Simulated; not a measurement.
# λ, α²F and ρ(T) of AlPtW in the AlB2 type, part 2 of 4

How good a conductor is AlPtW in the AlB2 type when only phonons scatter, and how much computing does the answer need?

DFT PBE, scalar-relativistic, plane waves, PAW; PAW set soft_1.

So far. Step 2 (Rough relaxation): The largest force is now zero by symmetry and the largest stress component 0.17 GPa. Step 3 (Relaxing cell and atoms): The largest force is now zero by symmetry and the largest stress component 0.027 GPa. The relaxed cell has a = 4.378, c = 2.767 Å (conventional setting).

The structure was built from a prototype and need not be the compound's stable phase.

## 4. Relaxing tightly for phonons

No force is left; the cell is relaxed once more with another smearing and tight thresholds.

input.yaml

```yaml
crystal:
  lattice:
    - [4.3782213302, -3.3824e-06, 0.0]
    - [-2.1891077359, 3.7916525866, 0.0]
    - [0.0, 0.0, 2.7669844792]
  atoms:
    - { symbol: W, position: [0.0, 0.0, 0.0] }
    - { symbol: Al, position: [0.3333333333, 0.6666666667, 0.5] }
    - { symbol: Pt, position: [0.6666666667, 0.3333333333, 0.5] }
kpoints:
  mp_grid: { grid: [9, 9, 9] }
hamiltonian:
  xc: pbe
  pseudopotentials: { kind: paw, paw: { folder: soft_1 } }
scf:
  occupations: { method: methfessel_paxton, width: 0.2 }
output:
  forces: true
  stress: true
  eigenvalues: true
relax:
  adjacent_minimum: "off"
  f_tol: 0.001
  max_steps: 60
  cell: { stress_tol: 0.01 }
```

Started as:

```
$ dft run input.yaml --threads 4 --pin off --max-ram 12288MiB --backend cpu --events-out ev --progress --plain --runs-dir out
```

Numbers of over 12 decimals in the logs are rounded to 6 here.

The log of the run:

```text
[the first part of the log is left out]
  E_vxc        = -532.950397  (∫ρ·V_xc dr)
  E_paw        = -18530.899092  (= ΣΔE_a)
  E_vpaw       = -483.166190  (= ΣTr[D̂ρ^β])
  E_aug_tail   = 0.001266  (compensation charges beyond the density's cutoff)
  E_ewald      = -3910.086338
  E_smearing   = 0.004432  (= −TS)
  E_closure    = -0.000000  (closes the sum)
  Σ components = -23448.756985   (vs F -23448.756985, Δ=0.00e0)
[...]
--- Stress (GPa, compression-positive) ---
        0.000113       0.000000      -0.000000
        0.000000       0.000113       0.000000
       -0.000000       0.000000      -0.000292
  P = ⅓ Tr σ = -0.0000 GPa (-0.000 kbar)
--- Band table (eV; the first three rows and the last of 60) ---
[...]
--- Relaxed structure (5 steps of the walk, 4 accepted, 1 SCFs on fresh bases) ---
[...]
cell:  # Å, volume = 45.8954 Å³
    - [4.380530, -3.3841576581795177e-6, -1.1029004696866072e-19]
    - [-2.190262, 3.793652, 0]
    - [0, 0, 2.761759]
  atoms:
    - { symbol: W, position: [0, 0, 0] }
    - { symbol: Al, position: [0.333333, 0.666667, 0.500000] }
    - { symbol: Pt, position: [0.666667, 0.333333, 0.500000] }
```

Elapsed: 5.3 s, on 4 threads of AMD EPYC 9R14 (Zen 4), shared host; peak memory 0.58 GiB; 19 s of CPU time.

Relaxation path:

```
step  energy less that of the first step (eV)  largest force component (eV/Å)  pressure (GPa)  volume (Å³)
   1                                   0.0000                          0.0000           -0.19        45.93
   2                                   0.0000                          0.0000            0.46        45.80
   3                                  -0.0002                          0.0000           -0.12        45.92
   4                                  -0.0002                          0.0000            0.06        45.88
   5                                  -0.0002                          0.0000            0.00        45.90
   6                                  -0.0002                          0.0000            0.00        45.90
```

The log counts 1 steps on a newly chosen plane-wave basis, not all of them marked here; energy and pressure can jump at such steps. Relaxation step 2 was tried and not accepted.

```
conventional cell, symmetrised  before  after  change
                         a (Å)   4.378  4.381  +0.1 %
                         b (Å)   4.378  4.381  +0.1 %
                         c (Å)   2.767  2.762  -0.2 %
              volume (Å³/atom)   15.31  15.30  -0.1 %
```

The relaxed structure:

```cif
data_structure
_symmetry_space_group_name_H-M 'P 1'
_symmetry_Int_Tables_number 1
_cell_length_a 4.3805
_cell_length_b 4.3805
_cell_length_c 2.7618
_cell_angle_alpha 90.000
_cell_angle_beta 90.000
_cell_angle_gamma 120.000
_cell_volume 45.90
loop_
_atom_site_label
_atom_site_type_symbol
_atom_site_fract_x
_atom_site_fract_y
_atom_site_fract_z
_atom_site_occupancy
W1 W 0.00000 0.00000 0.00000 1
Al2 Al 0.33333 0.66667 0.50000 1
Pt3 Pt 0.66667 0.33333 0.50000 1
```

This step gave:

```yaml
pressure: -2.21e-5 GPa
volume_per_atom: 15.30 Å³/atom
```

The largest force is now zero by symmetry and the largest stress component 2.9e-4 GPa, small enough for phonons.

## 5. Phonons by linear response: q 2×2×2, k 4×4×6

Couplings are defined for a stable lattice alone, so phonons come first.

input.yaml

```yaml
crystal:
  lattice:
    - [4.3805296087, -3.3842e-06, 0.0]
    - [-2.1902618736, 3.7936516153, 0.0]
    - [0.0, 0.0, 2.7617587547]
  atoms:
    - { symbol: W, position: [0.0, 0.0, 0.0] }
    - { symbol: Al, position: [0.3333333333, 0.6666666667, 0.5] }
    - { symbol: Pt, position: [0.6666666667, 0.3333333333, 0.5] }
kpoints:
  mp_grid: { grid: [4, 4, 6] }
hamiltonian:
  xc: pbe
  pseudopotentials: { kind: paw, paw: { folder: soft_1 } }
scf:
  occupations: { method: methfessel_paxton, width: 0.2 }
output:
  eigenvalues: true
phonons:
  method: dfpt
  qmesh: [2, 2, 2]
  temperatures: { t_max: 1000, t_step: 50 }
  qpath:
    path:
      - [[0.0, 0.0, 0.0], [0.5, 0.0, 0.0], [0.33333333, 0.33333333, 0.0], [0.0, 0.0, 0.0], [0.0, 0.0, 0.5], [0.5, 0.0, 0.5], [0.33333333, 0.33333333, 0.5], [0.0, 0.0, 0.5]]
      - [[0.5, 0.0, 0.5], [0.5, 0.0, 0.0]]
      - [[0.33333333, 0.33333333, 0.5], [0.33333333, 0.33333333, 0.0]]
    npoints: 10
```

The log of the run:

```text
[...]
Crystal: 3 atoms, lattice volume = 45.895 Å³
Basis set: ecut = 420 eV, 915 PW (Γ), exchange–correlation on 60×60×40 points (8 copies of the dense FFT grid, shifted against one another)
Bands: 22, of which v1, the nominal top of the filled ones, is band 18 counted from 1 (17 counted from 0)
Symmetry: 12 space group operations
k-points: 16 of 96 (time reversal used)
[...]
SCF iter   1: F=—  HF=-23450.568714 eV  |F-HF|=—  |Δ(HF+E_count)|=         —  Δρ=1.12e-1  dr2=9.12e0  ethr=3.10e-3  ⟨swp⟩=4.3  Hψ=1322  notcnv=0
[...]
SCF iter  10: F=-23448.797677 eV  HF=-23448.797677 eV  |F-HF|=3.64e-12  |Δ(HF+E_count)|=  7.28e-12  S|Δr|=    0.00e0  Δρ=3.96e-8  dr2=6.65e-13  ethr=1.00e-12  ⟨swp⟩=5.8  Hψ=1412  notcnv=0
SCF 1 converged in 10 iterations: F = -23448.797677 eV  dr2 = 6.65e-13
[...]
phonons: the bands overlap, so this run is a metal and interpolates without the dipole-dipole term. If the crystal is really an insulator or semiconductor, its LO-TO splitting is missing
NSCF: frozen V_eff on 16 k-points
[...]
DFPT response loops at q = (0, 0, 0) (fractional): preconditioner auto → Kerker (q_TF=auto, 2.608 Å⁻¹) (partly filled bands, converged f_vac=0.000); β = 1.00, the filter's whole step (`scf.mixing.beta` (0.50) is not read by the response loops under this deck's `scf.mixing.preconditioner`; to damp them name `kerker` or `kerker_dos`, under which they read `scf.mixing.beta`, and type it under 1.00, their step now; both keys bind the ground state too); Broyden in place of MSR1
[...]
SCF converged after 10 iterations
Stability not checked: this state was not tested for a lower state beside it, because cold or Methfessel-Paxton smearing, or corrected tetrahedra, fill the levels in a way that the test cannot read (fill_not_monotonic; see scf.lower_state_search)
Free energy (F): -23448.797677 eV
[...]
Internal energy: -23448.806902 eV  (E = F + TS)
E sigma→0 (E₀):  -23448.799983 eV
Entropy (-TS):   0.009225 eV (3.075 meV/atom)
Fermi energy:    18.636842 eV
[...]
--- Band table (eV; the first three rows and the last of 16) ---
  k-point 0: bands = [... 14 lower, 15.8227, 15.8280, 15.8280, 20.3694, 20.6514, 20.6514, 22.2339, 22.2339]
  k-point 1: bands = [... 14 lower, 16.3397, 16.9653, 16.9653, 19.4714, 19.4714, 20.5966, 23.6104, 23.8181]
  k-point 2: bands = [... 14 lower, 17.7212, 17.7212, 18.2920, 18.9763, 18.9763, 21.4491, 22.4235, 24.1044]
  k-point 15: bands = [... 14 lower, 16.2943, 16.7590, 17.2688, 18.7106, 19.1279, 21.1662, 22.4549, 22.8506]
--- Phonons (Γ-DFPT): 6 representative perturbations + reference (Σ response iterations 18) ---
  ASR residual: 4.204e-5 → 0.000e0 eV/Å²; symmetrization residual: 4.887e-6 eV/Å²
  ASR residual per site (eV/Å²): 2.29e-5 9.03e-6 4.20e-5
  Γ frequencies (cm⁻¹): 0.00 0.00 0.00 96.83 142.29 142.29 168.49 353.43 353.43
--- Phonons (arbitrary-q DFPT): 4 irreducible q on the 2×2×2 mesh ---
  q = [0.0000, 0.0000, 0.0000] (star 1, of the zone-centre solve; hermiticity 8.00e-7, symmetrization 7.04e-8): -0.00 0.00 0.00 96.83 142.29 142.29 168.49 353.43 353.43
  q = [0.0000, 0.0000, -0.5000] (star 1, 6 solved perturbations in 168 linear systems a pass and spin channel, the states on 40 of 96 k-point pairs; hermiticity 4.43e-7, symmetrization 7.91e-8): 105.76 105.76 139.08 139.08 146.51 179.75 305.80 344.78 344.78
[...]
sum rule: each row above includes the acoustic sum rule's correction from the zone centre's row sums; it moved no ω² by more than (0.30 cm⁻¹)²
  mesh force constants: q→R imaginary residual 1.32e-17; ASR residual 4.204e-5 → 0.000e0 eV/Å²; symmetrization residual 1.243e-14 eV/Å²
  interpolated dispersion: 93 rows × 9 modes
  density of states and harmonic sums: on the 16×16×22 q-mesh, interpolated from the force constants of a 2×2×2 supercell (no non-analytic term)
  largest difference from the sums on the solved wave vectors: F 7.18e-2 eV, S 1.04e-4 and C_V 3.23e-5 eV/K
  zero-point energy: 0.100416 eV/cell   skipped modes (ω ≤ 0): 3   left out of the sums: 5.92e-5 of the cell's modes: C_V's classical limit lies that fraction below 3 k_B per atom; for a crystal, a wire or a layer, F and S can be off by more, and a phonons.interpolated_qmesh denser along its periods is the remedy for the sampling
```

Run time: 20 s. Hardware: 4 threads; peak memory 0.64 GiB.

In the SCF lines HF is the Harris–Foulkes energy and dr2 the Hartree energy of the density residual, in eV; the loop may stop once dr2 is under the threshold and the program's other checks hold. Hψ counts applications of the Hamiltonian.

This step gave:

* zero point energy: 0.1004 eV/cell
* share of imaginary modes in the plain interpolation between solved wavevectors: 0
* highest frequency, solved or plainly interpolated: 353.4 cm⁻¹
* Debye temperature (second moment): 383 K

Solved on the 2×2×2 mesh alone; all other wavevectors are interpolated. Phonon branches along the path, in cm⁻¹:

```
    point  branch 1  branch 2  branch 3  branch 4  branch 5  branch 6  branch 7  branch 8  branch 9
        Γ         0         0         0        97       142       142       168       353       353
  halfway        40        45        92        98       128       131       164       349       351
        M        62        68        99       110       110       134       158       345       348
  halfway        67        74        95        97       111       143       157       342       350
        K        70        82        92        93       105       150       156       340       351
  halfway        46        52        98        98       126       129       163       347       351
        Γ         0         0         0        97       142       142       168       353       353
  halfway        72        72       113       142       142       142       244       349       349
        A       106       106       139       139       146       180       306       345       345
  halfway       103       103       132       144       149       179       301       344       345
        L       101       108       124       145       148       177       297       343       345
  halfway        97       117       129       141       144       176       296       338       349
        H        95       129       133       136       137       175       296       336       350
  halfway       100       107       132       144       148       178       300       342       346
        A       106       106       139       139       146       180       306       345       345
jump to L       101       108       124       145       148       177       297       343       345
  halfway        83       101       118       126       132       148       237       344       346
        M        62        68        99       110       110       134       158       345       348
jump to H        95       129       133       136       137       175       296       336       350
  halfway        84       109       112       119       139       147       237       338       350
        K        70        82        92        93       105       150       156       340       351
```

The phonon branches as a text plot (rows in cm⁻¹):

```
    346 |********************************************************
    331 |                               *****            ****
    317 |
    302 |                      ******************
    287 |                     *                  **      **
    272 |                                          *       *
    258 |                    *                      *       *
    243 |
    228 |                   *
    214 |                                            *       *
    199 |                  *                          *       *
    184 |                 *     *******      ****
    169 |****        *****    **       ******    ***   ****    *
    155 |    ********        *    *** *      *** *  *      ******
    140 |***  ***  ** ***************************************
    125 |   **       **    ***      **********   *****   *****
    110 |   *********     *     *********   *************   *****
     96 |*****************  * **   ************  ****** ****  ***
     81 |  *    ****  *    * *                       * *    *** *
     66 | *  ********       *                         ***      **
     52 |   **       * *  **
     37 |  *          *   *
     22 |**            ***
      7 |*              *
         Γ    M   K     Γ       A     L   H    A|L     M|H      K
```

Lowest modes at the softest wavevector of the mesh. Modes at q = (0.500, 0.500, 0.000), with each element's share of the kinetic energy:

| mode | frequency (cm⁻¹) | W % | Al % | Pt % |
| --- | --- | --- | --- | --- |
| 1 | 61.9 | 37 | 2 | 61 |
| 2 | 67.8 | 34 | 2 | 64 |
| 3 | 99.2 | 62 | 3 | 36 |
| 4 | 109.6 | 28 | 3 | 69 |
| 5 | 110.5 | 61 | 8 | 31 |
| 6 | 134.5 | 71 | 0 | 29 |

Displacements in mode 1 (61.9 cm⁻¹), the largest set to 1, in the home cell:
```
W1  -0.46 -0.80  0.00
Al2  0.30  0.52  0.00
Pt3 -0.58 -1.00  0.00
```

Displacements in mode 6 (134.5 cm⁻¹), the largest set to 1, in the home cell:
```
W1   1.00 -0.58  0.00
Al2 -0.09  0.05  0.00
Pt3  0.62 -0.36  0.00
```

Among the solved wavevectors the lowest mode, translations apart, is 61.9 cm⁻¹, so these are real on this k mesh.

(Part 2 of 4 ends here.)

[Logs are printed without paths, hosts, clocks, repeated set-up lines and the standing remarks that a program may print on its own settings, such as how far it seeks lower states.]

[Hosts, paths, dates, database ids (printed as entryN), source tags and the programs' standing remarks are cut or masked in the printed files.]
